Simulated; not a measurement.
## What W2CO2 monolayer distorts into

Aim: this structure of W2CO2 monolayer is to be tested for unstable modes, and one is followed downhill.

Program: an electronic-structure code. Level of theory: DFT PBE, scalar-relativistic, plane waves, PAW; PAW set soft_1. Results are calculated unless marked as measured.

### 1. Starting point

The cell holds 5 atoms: 1 C, 2 W and 2 O. Its edges and angles: a = 3.112 Å, b = 3.112 Å, c = 32.600 Å, α = 90.0°, β = 90.0°, γ = 120.0°. Vacuum lies along c.

### 2. The dispersion

The cell comes from relaxations at this level that are not shown. Stability and thermal properties need the whole zone. Linear response on a 4×4×1 q mesh gives force constants as far as a supercell of that size would.

Input file input.yaml:

```yaml
crystal:
  lattice:
    - [3.1120564748, 0.0, 0.0]
    - [-1.5560282374, 2.6951199652, 0.0]
    - [0.0, 0.0, 32.6]
  atoms:
    - { symbol: C, position: [0.0, 0.0, 0.3067484663] }
    - { symbol: W, position: [0.3333333333, 0.6666666667, 0.3406406811] }
    - { symbol: W, position: [0.6666666667, 0.3333333333, 0.2728562514] }
    - { symbol: O, position: [0.6666666667, 0.3333333333, 0.3754383219] }
    - { symbol: O, position: [0.3333333333, 0.6666666667, 0.2380586107] }
  periodic: [true, true, false]
kpoints:
  mp_grid: { grid: [20, 20, 1] }
hamiltonian:
  xc: pbe
  pseudopotentials: { kind: paw, paw: { folder: soft_1 } }
scf:
  occupations: { method: methfessel_paxton, width: 0.2 }
output:
  eigenvalues: true
phonons:
  method: dfpt
  qmesh: [4, 4, 1]
  temperatures: { t_max: 1000, t_step: 50 }
  qpath:
    path:
      - [0.0, 0.0, 0.0]
      - [0.5, 0.0, 0.0]
      - [0.33333333, 0.33333333, 0.0]
      - [0.0, 0.0, 0.0]
    npoints: 10
```

The run is started by

```
> dft run input.yaml --threads 4 --pin off --max-ram 16384MiB --backend cpu --events-out ev --progress --plain --runs-dir out
```

Numbers of over 12 decimals in the logs are rounded to 6 here.

Output:

```text
Warning: crystal.symmetry: narrowed to the stabiliser of the run's FFT grids — unitary ops 12 → 6. A phonons.method: dfpt run fills in the rows of the dynamical matrix that it does not solve by its symmetry operations, which is exact only for operations that map its FFT grids onto themselves: filled in by any other, the frequencies could depend on the order in which like atoms are typed, or, by more than the grids' own error, on where the crystal sits among the grids' points. Excluded: 6 operations. The run can therefore solve more perturbations, solve them on more k-points, or both, and cost more. [rest of the remark cut]
Engine: dft, aarch64-unknown-linux-gnu
Pseudopotentials: kind: paw
Pseudopotential: C, paw, valence charge 4, recommended cutoff 420 eV (normal), soft_1/C.paw
Pseudopotential: W, paw, valence charge 14, recommended cutoff 420 eV (normal), soft_1/W.paw
Pseudopotential: O, paw, valence charge 6, recommended cutoff 420 eV (normal), soft_1/O.paw
Functional definition: PBE
  parameter kappa = 0.804
  parameter beta = 0.066725
  exchange = pbe_x(kappa = kappa, mu = beta*pi^2/3)
  correlation = pbe_c(beta = beta)
Crystal: 5 atoms, lattice volume = 273.428 Å³
Basis set: ecut = 420 eV, 5317 PW (Γ), exchange–correlation on 48×48×450 points (8 copies of the dense FFT grid, shifted against one another)
Bands: 27, of which v1, the nominal top of the filled ones, is band 22 counted from 1 (21 counted from 0)
Symmetry: 12 space group operations
k-points: 44 of 400 (irreducible under 6 space group operations, time reversal used)
Non-local potential: C, projectors of the file, l = 0: 2, l = 1: 2, l = 2: 1
Non-local potential: W, projectors of the file, l = 0: 3, l = 1: 2, l = 2: 2, l = 3: 1
Non-local potential: O, projectors of the file, l = 0: 2, l = 1: 2, l = 2: 1
PAW form: soft (Blöchl's): semilocal exchange-correlation on the pseudo side does not see the compensation charge
PAW one-centre angular grid: C, 110 points (default); XC on 64 Gauss nodes
PAW one-centre angular grid: W, 590 points (default); XC on 64 Gauss nodes
PAW one-centre angular grid: O, 110 points (default); XC on 64 Gauss nodes
Initial density: superposition of atomic densities (neutral atoms: chi_scale 0, normalization atom)
Initial wavefunctions: pseudopotential atomic-orbital guess
Functional: x = pbe(κ = 0.804, μ = 0.219515), c = pbe(β = 0.066725)
SCF iter   1: F=—  HF=-22162.524193 eV  |F-HF|=—  |Δ(HF+E_count)|=         —  Δρ=7.99e-2  dr2=2.13e1  ethr=3.10e-3  ⟨swp⟩=12.7  Hψ=9093  notcnv=0
preconditioner: auto → LDOS  [metal: Δε(μ)=0.105 eV  Ē_g=11.016 eV  σ=0.200 eV  W_gap=0.42  n_scr=20 (ndim 8)  ℏωp=11.9 eV  f_vac=0.769  D(μ)=1.26/eV (n_scr^D=8)  β→1.0]
SCF iter   2: F=—  HF=-22161.737336 eV  |F-HF|=—  |Δ(HF+E_count)|=   7.87e-1  S|Δr|=    0.00e0  Δρ=9.81e-2  dr2=2.53e1  ethr=3.10e-3  ⟨swp⟩=6.0  Hψ=4920  notcnv=0  defer=11
SCF iter   3: F=—  HF=-22157.014918 eV  |F-HF|=—  |Δ(HF+E_count)|=    4.72e0  S|Δr|=    0.00e0  Δρ=8.21e-3  dr2=1.57e-1  ethr=3.10e-3  ⟨swp⟩=5.3  Hψ=4217  notcnv=0
SCF iter   4: F=—  HF=-22156.998127 eV  |F-HF|=—  |Δ(HF+E_count)|=   1.68e-2  S|Δr|=    0.00e0  Δρ=2.03e-3  dr2=3.31e-2  ethr=3.56e-4  ⟨swp⟩=3.5  Hψ=3323  notcnv=0
SCF iter   5: F=—  HF=-22156.992646 eV  |F-HF|=—  |Δ(HF+E_count)|=   5.48e-3  S|Δr|=    0.00e0  Δρ=1.15e-3  dr2=4.91e-3  ethr=7.51e-5  ⟨swp⟩=3.2  Hψ=2267  notcnv=0
SCF iter   6: F=—  HF=-22156.991909 eV  |F-HF|=—  |Δ(HF+E_count)|=   7.37e-4  S|Δr|=    0.00e0  Δρ=2.63e-4  dr2=2.76e-4  ethr=1.12e-5  ⟨swp⟩=3.5  Hψ=2639  notcnv=0
SCF iter   7: F=—  HF=-22156.991900 eV  |F-HF|=—  |Δ(HF+E_count)|=   8.46e-6  S|Δr|=    0.00e0  Δρ=3.32e-5  dr2=3.48e-6  ethr=6.27e-7  ⟨swp⟩=3.2  Hψ=2509  notcnv=0
SCF iter   8: F=—  HF=-22156.991737 eV  |F-HF|=—  |Δ(HF+E_count)|=   1.63e-4  S|Δr|=    0.00e0  Δρ=1.29e-5  dr2=6.47e-7  ethr=7.91e-9  ⟨swp⟩=4.0  Hψ=3169  notcnv=0
SCF iter   9: F=—  HF=-22156.991738 eV  |F-HF|=—  |Δ(HF+E_count)|=   1.36e-7  S|Δr|=    0.00e0  Δρ=2.72e-6  dr2=1.79e-8  ethr=1.47e-9  ⟨swp⟩=3.5  Hψ=2444  notcnv=0
SCF iter  10: F=—  HF=-22156.991738 eV  |F-HF|=—  |Δ(HF+E_count)|=   6.11e-8  S|Δr|=    0.00e0  Δρ=4.74e-7  dr2=4.82e-10  ethr=4.08e-11  ⟨swp⟩=4.0  Hψ=3015  notcnv=0
SCF iter  11: F=—  HF=-22156.991738 eV  |F-HF|=—  |Δ(HF+E_count)|=  8.95e-10  S|Δr|=    0.00e0  Δρ=9.25e-8  dr2=1.36e-11  ethr=1.09e-12  ⟨swp⟩=3.8  Hψ=3172  notcnv=0
SCF iter  12: F=-22156.991738 eV  HF=-22156.991738 eV  |F-HF|=6.55e-11  |Δ(HF+E_count)|=  3.49e-10  S|Δr|=    0.00e0  Δρ=2.25e-8  dr2=8.87e-13  ethr=1.00e-12  ⟨swp⟩=15.8  Hψ=10835  notcnv=0
SCF 1 converged in 12 iterations: F = -22156.991738 eV  dr2 = 8.87e-13
  greatest PAW one-centre occupation: 0.999 electrons in one spin orbital (limit 2), on the W atom at site 2 (counted from 0), in its partial waves of l = 0
phonons: the bands overlap, so this run is a metal and interpolates without the dipole-dipole term. If the crystal is really an insulator or semiconductor, its LO-TO splitting is missing
NSCF: frozen V_eff on 44 k-points
NSCF: frozen V_eff on 111 k-points
DFPT response loops at q = (0, 0, 0) (fractional): preconditioner auto → none (partly filled bands, converged f_vac=0.778); β = 0.50; Broyden in place of MSR1
NSCF: frozen V_eff on 420 k-points
DFPT response loops at q = (0, 0.25, 0) (fractional): mixed as the last ones told, above
NSCF: frozen V_eff on 222 k-points
DFPT response loops at q = (0, -0.5, 0) (fractional): mixed as the last ones told, above
NSCF: frozen V_eff on 800 k-points
DFPT response loops at q = (0.25, 0.25, 0) (fractional): mixed as the last ones told, above
SCF converged after 12 iterations
Stability not checked: this state was not tested for a lower state beside it, because cold or Methfessel-Paxton smearing, or corrected tetrahedra, fill the levels in a way that the test cannot read (fill_not_monotonic; see scf.lower_state_search)
Free energy (F): -22156.991738 eV
Harris-Foulkes:  -22156.991738 eV  (|F-HF|=6.55e-11)
Internal energy: -22156.990636 eV  (E = F + TS)
E sigma→0 (E₀):  -22156.991462 eV
Entropy (-TS):   -0.001102 eV (-0.220 meV/atom)
Fermi energy:    -5.874255 eV
--- Per-component energies (eV) ---
  E_band       = -1253.764153
  E_kinetic    = 1265.844938
  E_local      = -135185.813229  (includes V_loc(G=0)·N_el)
  E_nonlocal   = 76.987088
  E_hartree    = 66854.027857
  E_xc         = -725.071354
  E_vxc        = -702.736127  (∫ρ·V_xc dr)
  E_paw        = -17579.165569  (= ΣΔE_a)
  E_vpaw       = -416.104267  (= ΣTr[D̂ρ^β])
  E_aug_tail   = 0.001765  (compensation charges beyond the density's cutoff)
  E_ewald      = 63136.197868
  E_smearing   = -0.001102  (= −TS)
  E_closure    = 0.000000  (closes the sum)
  Σ components = -22156.991738   (vs F -22156.991738, Δ=0.00e0)
--- Band table (eV; the first three rows and the last of 44) ---
  k-point 0: bands = [... 18 lower, -8.6882, -8.6882, -8.4338, -8.4338, -6.6458, -5.1688, -5.1688, -4.4216, ... 1 higher]
  k-point 1: bands = [... 18 lower, -9.0497, -8.7182, -8.1541, -8.0686, -6.6215, -5.1303, -5.1286, -4.3695, ... 1 higher]
  k-point 2: bands = [... 18 lower, -9.4705, -8.6400, -8.0249, -7.6349, -6.4922, -5.0321, -5.0041, -4.2141, ... 1 higher]
  k-point 43: bands = [... 18 lower, -10.5567, -10.2493, -6.7750, -6.3542, -6.3468, -4.0509, -3.9970, -3.3346, ... 1 higher]
--- Phonons (Γ-DFPT): 10 representative perturbations + reference (Σ response iterations 54) ---
  ASR residual: 3.399e-5 → 0.000e0 eV/Å²; symmetrization residual: 5.059e-6 eV/Å²
  The last average, over the group as it would stand without the narrowing to the FFT grids, took up to 3.453e-6 eV/Å² of the zone centre's force constants
  ASR residual per site (eV/Å²): 7.72e-6 1.09e-5 1.33e-5 3.40e-5 3.13e-5
  Γ frequencies (cm⁻¹): 0.00 0.00 0.00 129.29 129.29 218.63 315.61 315.61 348.66 348.66 517.05 534.32 637.04 777.78 777.78
--- Phonons (arbitrary-q DFPT): 4 irreducible q on the 4×4×1 mesh ---
  q = [0.0000, 0.0000, 0.0000] (star 1, of the zone-centre solve; hermiticity 3.15e-7, symmetrization 4.74e-13, taken by the last average 1.07e-7): -0.00 -0.00 0.00 129.29 129.29 218.63 315.61 315.61 348.66 348.66 517.05 534.32 637.04 777.78 777.78
  q = [0.0000, 0.2500, 0.0000] (star 6, 15 solved perturbations on 210 of 400 k-point pairs; hermiticity 3.05e-7, symmetrization 9.08e-11, taken by the last average 2.01e-7): -52.33 -48.88 67.58 105.40 116.61 186.25 317.45 329.58 353.83 387.78 485.84 504.69 645.89 778.84 782.13
  q = [0.0000, -0.5000, 0.0000] (star 3, 15 solved perturbations on 111 of 400 k-point pairs; hermiticity 1.96e-7, symmetrization 7.74e-11, taken by the last average 2.45e-7): -89.43 -84.81 90.48 119.41 124.34 203.55 336.43 345.18 384.92 390.36 469.37 477.02 647.81 763.07 770.75
  q = [0.2500, 0.2500, 0.0000] (star 6, 10 solved perturbations in 3050 linear systems a pass and spin channel, the states on 400 of 400 k-point pairs; hermiticity 1.76e-7, symmetrization 6.34e-11, taken by the last average 3.23e-7): -127.78 -46.65 64.11 114.30 138.54 200.04 319.75 364.03 375.47 382.23 468.78 473.78 639.88 767.04 787.84
  sum rule: each row above includes the acoustic sum rule's correction from the zone centre's row sums; it moved no ω² by more than (0.76 cm⁻¹)²
  mesh force constants: q→R imaginary residual 5.79e-18; ASR residual 3.399e-5 → 0.000e0 eV/Å²; symmetrization residual 2.842e-14 eV/Å²
  interpolated dispersion: 31 rows × 15 modes
  density of states and harmonic sums: on the 24×24×1 q-mesh, interpolated from the force constants of a 4×4×1 supercell (no non-analytic term)
  largest difference from the sums on the solved wave vectors: F 1.05e-1 eV, S 1.34e-4 and C_V 2.93e-5 eV/K
  zero-point energy: 0.315590 eV/cell   skipped modes (ω ≤ 0): 107, of them read as no rigid motion or as one in doubt: 104 (1.719e0 modes/cell left out, lowest -127.78 cm⁻¹)   left out of the sums: 1.15e-1 of the cell's modes: C_V's classical limit lies that fraction below 3 k_B per atom; for a crystal, a wire or a layer, F and S can be off by more, and a phonons.interpolated_qmesh denser along its periods is the remedy for the sampling
```

Wall time 39 min (4 threads of Arm Neoverse V1, shared host); peak memory 5.5 GiB; 2.5 h of CPU time.

Numbers from this step:

```yaml
gap_on_the_k_mesh: 0 eV
sum_rule_residual_before_enforcement: 3.40e-5 eV/Å²
lowest_frequency_on_the_path: -128.4 cm⁻¹
point_group: -3m
highest_frequency_on_the_path_or_at_a_solved_wavevector: 788.4 cm⁻¹
area_per_atom: 1.677 Å²
highest_optical_mode_at_the_zone_centre_no_lo_to_term: 777.8 cm⁻¹
lowest_optical_zone_centre_mode: 129.3 cm⁻¹
lowest_mode_on_the_q_mesh_acoustic_modes_at_gamma_apart: -127.8 cm⁻¹
```

Frequencies (cm⁻¹) solved at each irreducible wavevector; negative means imaginary. Frequencies by wavevector, by row:

| q in reciprocal lattice units | star | mode 1 | mode 2 | mode 3 | mode 4 | mode 13 | mode 14 | mode 15 |
| --- | --- | --- | --- | --- | --- | --- | --- | --- |
| 0 0 0 | 1 | 0 | 0 | 0 | 129.3 | 637 | 777.8 | 777.8 |
| 0 0.25 0 | 6 | -52.3 | -48.9 | 67.6 | 105.4 | 645.9 | 778.8 | 782.1 |
| 0 -0.5 0 | 3 | -89.4 | -84.8 | 90.5 | 119.4 | 647.8 | 763.1 | 770.8 |
| 0.25 0.25 0 | 6 | -127.8 | -46.6 | 64.1 | 114.3 | 639.9 | 767 | 787.8 |

Interpolated from a 4×4×1 q mesh. Phonon branches along the path, in cm⁻¹:

| point | branch 1 | branch 2 | branch 3 | branch 4 | branch 12 | branch 13 | branch 14 | branch 15 |
| --- | --- | --- | --- | --- | --- | --- | --- | --- |
| Γ | 0 | 0 | 0 | 129 | 534 | 637 | 778 | 778 |
| halfway | -52 | -49 | 68 | 105 | 505 | 646 | 779 | 782 |
| M | -89 | -85 | 90 | 119 | 477 | 648 | 763 | 771 |
| halfway | -105 | -84 | 74 | 123 | 470 | 641 | 767 | 780 |
| K | -75 | -75 | -70 | 136 | 466 | 634 | 779 | 779 |
| halfway | -103 | 51 | 59 | 101 | 490 | 646 | 775 | 786 |
| Γ | 0 | 0 | 0 | 129 | 534 | 637 | 778 | 778 |

Symmetry leaves 4 wavevectors to solve. The lowest mode among them, the acoustic zeros apart, lies at q = (0.25, 0.25, 0) and is imaginary, 127.8i cm⁻¹, so the energy falls along it.

### 3. The mode frozen in, largest atomic shift 0 Å

The mode followed lies at q = (0, -0.5, 0) with frequency 84.8i cm⁻¹, one of the unstable modes though not the softest. At small amplitude the distorted cell has space group no. 13 by a symmetry search on the positions. The undistorted cell that holds it gives the zero of energy on the same k mesh.

System of this step: W2CO2 monolayer. The cell holds 10 atoms: 2 C, 4 W and 4 O. Cell: a = 3.112 Å, b = 5.390 Å, c = 32.600 Å, α = 90.0°, β = 90.0°, γ = 90.0°. It derives from W2CO2. Vacuum lies along c.

Input file input.yaml:

```yaml
crystal:
  lattice:
    - [3.1120564748, 0.0, 0.0]
    - [-1.0e-10, 5.3902399304, 0.0]
    - [0.0, 0.0, 32.6]
  atoms:
    - { symbol: C, position: [0.0, 0.0, 0.3067484663] }
    - { symbol: C, position: [0.5, 0.5, 0.3067484663] }
    - { symbol: W, position: [0.0, 0.3333333333, 0.3406406811] }
    - { symbol: W, position: [0.5, 0.8333333333, 0.3406406811] }
    - { symbol: W, position: [0.5, 0.1666666667, 0.2728562514] }
    - { symbol: W, position: [1.0, 0.6666666667, 0.2728562514] }
    - { symbol: O, position: [0.5, 0.1666666667, 0.3754383219] }
    - { symbol: O, position: [1.0, 0.6666666667, 0.3754383219] }
    - { symbol: O, position: [0.0, 0.3333333333, 0.2380586107] }
    - { symbol: O, position: [0.5, 0.8333333333, 0.2380586107] }
  periodic: [true, true, false]
kpoints:
  mp_grid: { grid: [12, 8, 1] }
hamiltonian:
  xc: pbe
  pseudopotentials: { kind: paw, paw: { folder: soft_1 } }
scf:
  occupations: { method: methfessel_paxton, width: 0.2 }
output:
  forces: true
  stress: true
  eigenvalues: true
```

Output:

```text
[...]
Crystal: 10 atoms, lattice volume = 546.856 Å³
Basis set: ecut = 420 eV, 10693 PW (Γ), exchange–correlation on 48×80×450 points (8 copies of the dense FFT grid, shifted against one another)
Bands: 54, of which v1, the nominal top of the filled ones, is band 44 counted from 1 (43 counted from 0)
Symmetry: 8 space group operations
[...]
k-points: 35 of 96
[...]
k-point 0: bands = [... 40 lower, -8.5767, -8.4335, -8.4331, -6.6461, -5.3310, -5.2485, -5.1689, -5.1678, ... 6 higher]
  k-point 1: bands = [... 40 lower, -8.5904, -8.0991, -7.9564, -6.6020, -5.4600, -5.2179, -5.1079, -5.1072, ... 6 higher]
  k-point 2: bands = [... 40 lower, -8.5813, -8.0312, -7.4364, -6.3756, -5.7894, -5.1667, -4.9773, -4.9029, ... 6 higher]
  k-point 34: bands = [... 40 lower, -8.5760, -8.5760, -5.3311, -5.3311, -5.2496, -5.2496, -4.2126, -4.2126, ... 6 higher]
[key lines of the parts left out:]
SCF converged after 10 iterations
Free energy (F): -44313.986326 eV
Fermi energy:    -5.857962 eV
P = ½ c Tr σ = -0.0704 N/m
```

Wall time 27 s (4 threads); peak memory 1.5 GiB; 1.8 min of CPU time.

This step gave:

```
energy from the undistorted cell : 0 meV/atom
```

### 4. The mode frozen in, largest atomic shift 0.08 Å

The atoms are moved along the unstable eigenvector, the largest shift by 0.08 Å, with the cell fixed.

input.yaml, the sections that differ from step 3:

```yaml
crystal:
  lattice:
    - [3.1120564748, 0.0, 0.0]
    - [-1.0e-10, 5.3902399304, 0.0]
    - [0.0, 0.0, 32.6]
  atoms:
    - { symbol: C, position: [-0.0257064744, 0.0, 0.3067484663] }
    - { symbol: C, position: [0.5257064744, 0.5, 0.3067484663] }
    - { symbol: W, position: [0.0226739576, 0.3333333333, 0.3406406811] }
    - { symbol: W, position: [0.4773260424, 0.8333333333, 0.3406406811] }
    - { symbol: W, position: [0.4773260424, 0.1666666667, 0.2728562514] }
    - { symbol: W, position: [1.0226739576, 0.6666666667, 0.2728562514] }
    - { symbol: O, position: [0.5088079146, 0.1666666667, 0.3754383219] }
    - { symbol: O, position: [0.9911920854, 0.6666666667, 0.3754383219] }
    - { symbol: O, position: [-0.0088079146, 0.3333333333, 0.2380586107] }
    - { symbol: O, position: [0.5088079146, 0.8333333333, 0.2380586107] }
  periodic: [true, true, false]
# kpoints, hamiltonian, scf, output: as in step 3
```

Output:

```text
[...]
Crystal: 10 atoms, lattice volume = 546.856 Å³
Basis set: ecut = 420 eV, 10693 PW (Γ), exchange–correlation on 48×80×450 points (8 copies of the dense FFT grid, shifted against one another)
Bands: 54, of which v1, the nominal top of the filled ones, is band 44 counted from 1 (43 counted from 0)
Symmetry: 4 space group operations
[...]
k-points: 35 of 96
[...]
k-point 0: bands = [... 40 lower, -8.5476, -8.3866, -8.3719, -6.7866, -5.2577, -5.2079, -5.1770, -5.1620, ... 6 higher]
  k-point 1: bands = [... 40 lower, -8.5716, -8.0703, -7.9373, -6.7642, -5.3184, -5.2763, -5.1000, -5.0994, ... 6 higher]
  k-point 2: bands = [... 40 lower, -8.5527, -8.0083, -7.4503, -6.6325, -5.5573, -5.2668, -4.9637, -4.9585, ... 6 higher]
  k-point 34: bands = [... 40 lower, -8.5716, -8.5716, -5.2630, -5.2630, -5.2334, -5.2334, -4.3772, -4.3772, ... 6 higher]
[key lines of the parts left out:]
SCF converged after 10 iterations
Free energy (F): -44314.020846 eV
Fermi energy:    -5.796723 eV
P = ½ c Tr σ = 0.2332 N/m
```

The job ended after 28 s (4 threads; peak memory 1.5 GiB).

Numbers from this step:

```yaml
energy_from_the_undistorted_cell: -3.298 meV/atom
```

The energy, extrapolated to zero smearing, is -3.30 meV/atom against the undistorted cell.

### 5. Energy along the mode, all amplitudes (two of the runs are shown above)

An imaginary frequency means negative curvature, so the energy should fall and then rise again as anharmonic terms take over.

Numbers from this step:

```yaml
depth_at_the_lowest_point_sampled: 3.298 meV/atom
largest_atomic_shift_at_that_point: 0.08 Å
```

Table of energy from the parent by largest atomic shift:

| largest atomic shift (Å) | energy from the parent (meV/atom) |
| --- | --- |
| 0.0000 | 0 |
| 0.0400 | -0.995 |
| 0.0800 | -3.30 |
| 0.1400 | -2.50 |
| 0.2200 | 18.4 |

Displacement at unit largest shift by atom:

| atom | x (Å) | y (Å) | z (Å) | size |
| --- | --- | --- | --- | --- |
| C1 | -1.00 | 0.00 | 0.00 | 1.00 |
| C2 | 1.00 | 0.00 | 0.00 | 1.00 |
| W3 | 0.88 | 0.00 | 0.00 | 0.88 |
| W4 | -0.88 | 0.00 | 0.00 | 0.88 |
| W5 | -0.88 | 0.00 | 0.00 | 0.88 |
| W6 | 0.88 | 0.00 | 0.00 | 0.88 |
| O7 | 0.34 | 0.00 | 0.00 | 0.34 |
| O8 | -0.34 | 0.00 | 0.00 | 0.34 |
| O9 | -0.34 | 0.00 | 0.00 | 0.34 |
| O10 | 0.34 | 0.00 | 0.00 | 0.34 |

The lowest of the steps tried is at 0.08 Å, 3.30 meV/atom below the parent; the bottom of the well need not coincide with a step.

(Continued in part 2 of 3.)

[Logs are printed without paths, hosts, clocks, repeated set-up lines and the standing remarks that a program may print on its own settings, such as how far it seeks lower states.]

[Hosts, paths, dates, database ids (printed as entryN), source tags and the programs' standing remarks are cut or masked in the printed files.]
